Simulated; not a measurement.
**A single-molecule junction: 2,6-anthracene with thiolate ends, between Au (111) faces with adatoms**

Aim: how well does this molecule conduct, and through which levels?

Method: DFT PBE, plane waves, PAW; relaxation of a junction, electrodes held but for their tips, in the first sound run; inputs show where later runs differ.

### Step 1. The structure

The cell holds 98 atoms: 74 Au, 2 S, 14 C and 8 H. Cell: a = 8.825 Å, b = 8.825 Å, c = 34.046 Å, α = 90.0°, β = 90.0°, γ = 60.0°. Electrodes: Au (111) 3x3 face with an adatom; the apex atoms were set 12.766 Å apart; the free molecule is Sc1ccc2cc3cc(S)ccc3cc2c1. Regions: lower lead, 37 atoms (37 Au); bridge, 24 atoms (2 S, 14 C and 8 H); upper lead, 37 atoms (37 Au). The structure is stacked along c, and the current runs across the ab planes.

### Step 2. Relaxation of the scattering region

The bridge and the electrodes' tips relax, while 72 atoms stay at the lead's spacing, so that the ends still repeat as a lead.

Contents of input.yaml:

```yaml
crystal:
  lattice:
    - [8.8246926292, 0.0, 0.0]
    - [4.4123463146, 7.6424079975, 0.0]
    - [0.0, 0.0, 34.0461443417]
  atoms:
    - { symbol: Au, position: [0.722222222, 0.722222222, 0.0] }
    - { symbol: Au, position: [0.722222222, 0.055555556, 0.0] }
    - { symbol: Au, position: [0.722222222, 0.388888889, 0.0] }
    - { symbol: Au, position: [0.055555556, 0.722222222, 0.0] }
    - { symbol: Au, position: [0.055555556, 0.055555556, 0.0] }
    - { symbol: Au, position: [0.055555556, 0.388888889, 0.0] }
    - { symbol: Au, position: [0.388888889, 0.722222222, 0.0] }
    - { symbol: Au, position: [0.388888889, 0.055555556, 0.0] }
    - { symbol: Au, position: [0.388888889, 0.388888889, 0.0] }
    - { symbol: Au, position: [0.833333333, 0.833333333, 0.070544761] }
    - { symbol: Au, position: [0.833333333, 0.166666667, 0.070544761] }
    - { symbol: Au, position: [0.833333333, 0.5, 0.070544761] }
    - { symbol: Au, position: [0.166666667, 0.833333333, 0.070544761] }
    - { symbol: Au, position: [0.166666667, 0.166666667, 0.070544761] }
    - { symbol: Au, position: [0.166666667, 0.5, 0.070544761] }
    - { symbol: Au, position: [0.5, 0.833333333, 0.070544761] }
    - { symbol: Au, position: [0.5, 0.166666667, 0.070544761] }
    - { symbol: Au, position: [0.5, 0.5, 0.070544761] }
    - { symbol: Au, position: [0.944444444, 0.944444444, 0.141089522] }
    - { symbol: Au, position: [0.944444444, 0.277777778, 0.141089522] }
    - { symbol: Au, position: [0.944444444, 0.611111111, 0.141089522] }
    - { symbol: Au, position: [0.277777778, 0.944444444, 0.141089522] }
    - { symbol: Au, position: [0.277777778, 0.277777778, 0.141089522] }
    - { symbol: Au, position: [0.277777778, 0.611111111, 0.141089522] }
    - { symbol: Au, position: [0.611111111, 0.944444444, 0.141089522] }
    - { symbol: Au, position: [0.611111111, 0.277777778, 0.141089522] }
    - { symbol: Au, position: [0.611111111, 0.611111111, 0.141089522] }
    - { symbol: Au, position: [0.055555556, 0.055555556, 0.211634283] }
    - { symbol: Au, position: [0.055555556, 0.388888889, 0.211634283] }
    - { symbol: Au, position: [0.055555556, 0.722222222, 0.211634283] }
[... 62 atom lines left out ...]
    - { symbol: Au, position: [0.944444444, 0.611111111, 0.929455239] }
    - { symbol: Au, position: [0.944444444, 0.944444444, 0.929455239] }
    - { symbol: Au, position: [0.944444444, 0.277777778, 0.929455239] }
    - { symbol: Au, position: [0.277777778, 0.611111111, 0.929455239] }
    - { symbol: Au, position: [0.277777778, 0.944444444, 0.929455239] }
    - { symbol: Au, position: [0.277777778, 0.277777778, 0.929455239] }
kpoints:
  mp_grid: { grid: [2, 2, 1] }
scf:
  occupations: { method: fermi_dirac, width: 0.1 }
hamiltonian:
  xc: pbe
relax:
  constraints:
    - { sites: [0, 1, 2, 3, 4, 5, 6, 7, 8, 9, 10, 11, 12, 13, 14, 15, 16, 17, 18, 19, 20, 21, 22, 23, 24, 25, 26, 27, 28, 29, 30, 31, 32, 33, 34, 35, 62, 63, 64, 65, 66, 67, 68, 69, 70, 71, 72, 73, 74, 75, 76, 77, 78, 79, 80, 81, 82, 83, 84, 85, 86, 87, 88, 89, 90, 91, 92, 93, 94, 95, 96, 97] }
  f_tol: 0.05
  max_steps: 35
```

Launch:

```
$ dft run input.yaml --threads 16 --pin off --max-ram 61440MiB --backend cuda --events-out ev --progress --plain --runs-dir out
```

Numbers of over 12 decimals in the logs are rounded to 6 here.

The log of the run:

```text
Engine: dft, aarch64-unknown-linux-gnu
Pseudopotentials: kind: paw
Pseudopotential: Au, paw, valence charge 19, recommended cutoff 420 eV (normal), Au.paw
Pseudopotential: S, paw, valence charge 6, recommended cutoff 420 eV (normal), S.paw
Pseudopotential: C, paw, valence charge 4, recommended cutoff 420 eV (normal), C.paw
Pseudopotential: H, paw, valence charge 1, recommended cutoff 420 eV (normal), H.paw
Functional definition: PBE
  parameter kappa = 0.804
  parameter beta = 0.066725
  exchange = pbe_x(kappa = kappa, mu = beta*pi^2/3)
  correlation = pbe_c(beta = beta)
[...]
Crystal: 98 atoms, lattice volume = 2296.137 Å³
Basis set: ecut = 420 eV, 44831 PW (Γ), exchange–correlation on 120×120×480 points (8 copies of the dense FFT grid, shifted against one another)
Bands: 890, of which v1, the nominal top of the filled ones, is band 741 counted from 1 (740 counted from 0)
Symmetry: 1 space group operations
Space group: P1 (ITA 1), of the structure as read, at distance tolerance 1.3e-4 Å
k-points: 4
Non-local potential: Au, projectors of the file, l = 0: 3, l = 1: 2, l = 2: 2, l = 3: 1
Non-local potential: S, projectors of the file, l = 0: 2, l = 1: 2, l = 2: 2
Non-local potential: C, projectors of the file, l = 0: 2, l = 1: 2, l = 2: 1
Non-local potential: H, projectors of the file, l = 0: 2, l = 1: 1
PAW form: soft (Blöchl's): semilocal exchange-correlation on the pseudo side does not see the compensation charge
PAW one-centre angular grid: Au, 590 points (default); XC on 64 Gauss nodes
PAW one-centre angular grid: S, 110 points (default); XC on 64 Gauss nodes
PAW one-centre angular grid: C, 110 points (default); XC on 64 Gauss nodes
PAW one-centre angular grid: H, 110 points (default); XC on 64 Gauss nodes
Initial density: superposition of atomic densities (neutral atoms: chi_scale 0, normalization atom), corrected by the library's trained network
Initial wavefunctions: pseudopotential atomic-orbital guess
[...]
Functional: x = pbe(κ = 0.804, μ = 0.219515), c = pbe(β = 0.066725)
SCF iter   1: F=—  HF=-978484.945154 eV  |F-HF|=—  |Δ(HF+E_count)|=         —  Δρ=4.43e-3  dr2=1.92e1  ethr=1.77e-3  ⟨swp⟩=6.0  Hψ=13497  notcnv=0  defer=145
preconditioner: auto → LDOS  [metal: Δε(μ)=0.101 eV  Ē_g=9.166 eV  σ=0.100 eV  W_gap=0.24  n_scr=674 (ndim 8)  ℏωp=23.1 eV  f_vac=0.319  D(μ)=40.23/eV (n_scr^D=228)  β→1.0]
SCF iter   2: F=—  HF=-978485.348339 eV  |F-HF|=—  |Δ(HF+E_count)|=   4.03e-1  Δρ=7.08e-3  dr2=2.19e1  ethr=1.30e-3  ⟨swp⟩=1.5  Hψ=4098  notcnv=0  defer=422
[...]
SCF iter   8: F=-978484.530457 eV  HF=-978484.530469 eV  |F-HF|=1.20e-5  |Δ(HF+E_count)|=   1.44e-5  Δρ=1.39e-5  dr2=1.38e-5  ethr=4.22e-9  ⟨swp⟩=2.0  Hψ=11165  notcnv=0
SCF 1 converged in 8 iterations: F = -978484.530457 eV  dr2 = 1.38e-5
  greatest PAW one-centre occupation: 1.000 electrons in one spin orbital (limit 2), on the Au atom at site 63 (counted from 0), in its partial waves of l = 0
relax step   1: F+E_penalty+E_count = -978484.53045664 eV  Δ(F+E_penalty+E_count) = +0.000e0 eV  max|allowed force component| = 1.698e0 eV/Å  Δτ_max = 0.0000 Å  (8 SCF iters, dr2 threshold 6.25e-5 eV, accepted)
[...]
preconditioner: auto → LDOS  [metal: Δε(μ)=0.075 eV  Ē_g=9.258 eV  σ=0.100 eV  W_gap=0.18  n_scr=674 (ndim 8)  ℏωp=23.1 eV  f_vac=0.320  D(μ)=39.14/eV (n_scr^D=228)  β→1.0]
[...]
SCF 2 converged in 6 iterations: F = -978484.775707 eV  dr2 = 6.40e-6
relax step   2: F+E_penalty+E_count = -978484.77570688 eV  Δ(F+E_penalty+E_count) = -2.453e-1 eV  max|allowed force component| = 8.554e-1 eV/Å  Δτ_max = 0.1911 Å  (6 SCF iters, dr2 threshold 1.00e-4 eV, accepted)
[...]
SCF 3 converged in 6 iterations: F = -978484.885844 eV  dr2 = 5.56e-6
relax step   3: F+E_penalty+E_count = -978484.88584425 eV  Δ(F+E_penalty+E_count) = -1.101e-1 eV  max|allowed force component| = 3.963e-1 eV/Å  Δτ_max = 0.0686 Å  (6 SCF iters, dr2 threshold 4.57e-5 eV, accepted)
[...]
SCF 4 converged in 6 iterations: F = -978484.943120 eV  dr2 = 2.43e-5
relax step   4: F+E_penalty+E_count = -978484.94312050 eV  Δ(F+E_penalty+E_count) = -5.728e-2 eV  max|allowed force component| = 1.135e-1 eV/Å  Δτ_max = 0.2000 Å  (6 SCF iters, dr2 threshold 3.37e-5 eV, accepted)
[...]
SCF 5 converged in 10 iterations: F = -978484.979491 eV  dr2 = 3.68e-8
[...]
SCF 7 converged in 8 iterations: F = -978485.024918 eV  dr2 = 2.63e-6
[...]
SCF 9 converged in 9 iterations: F = -978485.046930 eV  dr2 = 6.71e-8
[...]
SCF 11 converged in 9 iterations: F = -978485.051258 eV  dr2 = 3.57e-8
[...]
SCF 13 converged in 9 iterations: F = -978485.053830 eV  dr2 = 4.33e-8
[...]
SCF 15 converged in 5 iterations: F = -978485.057182 eV  dr2 = 2.25e-6
[...]
SCF 17 converged in 10 iterations: F = -978485.065679 eV  dr2 = 4.30e-8
[...]
SCF 19 converged in 8 iterations: F = -978485.074131 eV  dr2 = 8.86e-7
[...]
SCF 21 converged in 5 iterations: F = -978485.078830 eV  dr2 = 3.34e-6
[...]
SCF 23 converged in 5 iterations: F = -978485.080612 eV  dr2 = 6.54e-9
[...]
SCF converged after 10 iterations
[...]
- { symbol: Au, position: [0.492384, 0.503309, 0.274721] }
    - { symbol: S, position: [0.468050, 0.326850, 0.321216] }
    - { symbol: C, position: [0.608012, 0.294809, 0.360050] }
    - { symbol: C, position: [0.731721, 0.354806, 0.359980] }
    - { symbol: C, position: [0.817164, 0.351837, 0.393725] }
    - { symbol: C, position: [0.781363, 0.293734, 0.429922] }
    - { symbol: C, position: [0.836626, 0.323332, 0.465896] }
    - { symbol: C, position: [0.775785, 0.291592, 0.501535] }
    - { symbol: C, position: [0.795562, 0.360282, 0.537204] }
    - { symbol: C, position: [0.709025, 0.355234, 0.571013] }
    - { symbol: C, position: [0.621954, 0.255096, 0.571028] }
    - { symbol: C, position: [0.606780, 0.180787, 0.537107] }
    - { symbol: C, position: [0.672807, 0.205497, 0.500775] }
    - { symbol: C, position: [0.627353, 0.165095, 0.464764] }
    - { symbol: C, position: [0.669409, 0.217455, 0.429182] }
    - { symbol: C, position: [0.588899, 0.215584, 0.393666] }
    - { symbol: S, position: [0.702450, 0.484001, 0.610125] }
    - { symbol: H, position: [0.752919, 0.406927, 0.332784] }
    - { symbol: H, position: [0.908059, 0.401866, 0.393809] }
    - { symbol: H, position: [0.916559, 0.385982, 0.466729] }
    - { symbol: H, position: [0.866560, 0.432112, 0.537514] }
    - { symbol: H, position: [0.564293, 0.243151, 0.598364] }
    - { symbol: H, position: [0.536340, 0.108376, 0.537036] }
    - { symbol: H, position: [0.545142, 0.104943, 0.463946] }
    - { symbol: H, position: [0.498635, 0.164824, 0.393355] }
    - { symbol: Au, position: [0.496485, 0.505262, 0.654858] }
    - { symbol: Au, position: [0.277777778, 0.277778, 0.717820955] }
    - { symbol: Au, position: [0.277777778, 0.611111, 0.717820955] }
    - { symbol: Au, position: [0.277778, 0.944444, 0.717820955] }
    - { symbol: Au, position: [0.611111111, 0.277778, 0.717820955] }
    - { symbol: Au, position: [0.611111111, 0.611111, 0.717820955] }
    - { symbol: Au, position: [0.611111111, 0.944444, 0.717820955] }
    - { symbol: Au, position: [0.944444, 0.277778, 0.717820955] }
    - { symbol: Au, position: [0.944444, 0.611111, 0.717820955] }
    - { symbol: Au, position: [0.944444, 0.944444, 0.717820955] }
    - { symbol: Au, position: [0.388888889, 0.388889, 0.788365717] }
    - { symbol: Au, position: [0.388889, 0.722222, 0.788365717] }
    - { symbol: Au, position: [0.388888889, 0.055555556, 0.788365717] }
    - { symbol: Au, position: [0.722222, 0.388889, 0.788365717] }
    - { symbol: Au, position: [0.722222, 0.722222, 0.788365717] }
    - { symbol: Au, position: [0.722222, 0.055555556, 0.788365717] }
    - { symbol: Au, position: [0.055556, 0.388889, 0.788365717] }
    - { symbol: Au, position: [0.055556, 0.722222, 0.788365717] }
    - { symbol: Au, position: [0.055556, 0.055555556, 0.788365717] }
    - { symbol: Au, position: [0.5, 0.5, 0.858910478] }
    - { symbol: Au, position: [0.500000, 0.833333, 0.858910478] }
    - { symbol: Au, position: [0.5, 0.166667, 0.858910478] }
    - { symbol: Au, position: [0.833333, 0.5, 0.858910478] }
    - { symbol: Au, position: [0.833333, 0.833333, 0.858910478] }
    - { symbol: Au, position: [0.833333, 0.166667, 0.858910478] }
    - { symbol: Au, position: [0.166666667, 0.5, 0.858910478] }
    - { symbol: Au, position: [0.166666667, 0.833333, 0.858910478] }
    - { symbol: Au, position: [0.166666667, 0.166667, 0.858910478] }
    - { symbol: Au, position: [0.611111111, 0.611111, 0.929455] }
    - { symbol: Au, position: [0.611111111, 0.944444, 0.929455] }
    - { symbol: Au, position: [0.611111111, 0.277778, 0.929455] }
    - { symbol: Au, position: [0.944444, 0.611111, 0.929455] }
    - { symbol: Au, position: [0.944444, 0.944444, 0.929455] }
    - { symbol: Au, position: [0.944444, 0.277778, 0.929455] }
    - { symbol: Au, position: [0.277777778, 0.611111, 0.929455] }
    - { symbol: Au, position: [0.277778, 0.944444, 0.929455] }
    - { symbol: Au, position: [0.277777778, 0.277778, 0.929455] }
```

Elapsed: 46 s, on 1 × NVIDIA GB200 with 16 threads of Arm Neoverse V2, shared host; peak memory 1.9 GiB.

The steps of the relaxation (22 of 24):

| step | energy less that of the first step (eV) | largest force component (eV/Å) |
| --- | --- | --- |
| 1 | 0.0000 | 1.6983 |
| 2 | -0.2453 | 0.8554 |
| 3 | -0.3554 | 0.3963 |
| 4 | -0.4127 | 0.1135 |
| 5 | -0.4490 | 0.1778 |
| 6 | -0.4782 | 0.1612 |
| 8 | -0.5085 | 0.1239 |
| 9 | -0.5165 | 0.0878 |
| 10 | -0.5192 | 0.0660 |
| 11 | -0.5208 | 0.0577 |
| 12 | -0.5218 | 0.0190 |
| 13 | -0.5234 | 0.0359 |
| 14 | -0.5250 | 0.1239 |
| 15 | -0.5267 | 0.0942 |
| 16 | -0.5322 | 0.0686 |
| 17 | -0.5352 | 0.1145 |
| 19 | -0.5437 | 0.0669 |
| 20 | -0.5466 | 0.0762 |
| 21 | -0.5484 | 0.0733 |
| 22 | -0.5502 | 0.0441 |
| 23 | -0.5502 | 0.0442 |
| 24 | -0.5519 | 0.0447 |

The atoms that moved most (Å):

| atom | dx | dy | dz | length |
| --- | --- | --- | --- | --- |
| H60 | 1.136 | -1.653 | 0.028 | 2.006 |
| H59 | 1.126 | -1.620 | 0.047 | 1.973 |
| C50 | 1.039 | -1.194 | 0.032 | 1.583 |
| H61 | 0.937 | -1.195 | 0.082 | 1.520 |
| C48 | 0.979 | -1.072 | 0.046 | 1.453 |
| C49 | 0.957 | -0.886 | 0.018 | 1.304 |
| S53 | 0.228 | 1.245 | -0.282 | 1.297 |
| C51 | 0.927 | -0.795 | 0.030 | 1.222 |

Numbers from this step:

* energy at zero smearing: -978484.4405 eV

The largest force component on a free atom ends at 0.045 eV/Å, under the limit of 0.05. The apex atoms end 12.94 Å apart, and their nearest bridge atoms lie at 2.30 Å (Au–S) and 2.31 Å (Au–S).

(Continued in part 2 of 3.)

[Logs are printed without paths, hosts, clocks, repeated set-up lines and the standing remarks that a program may print on its own settings, such as how far it seeks lower states.]

[Hosts, paths, dates, database ids (printed as entryN), source tags and the programs' standing remarks are cut or masked in the printed files.]
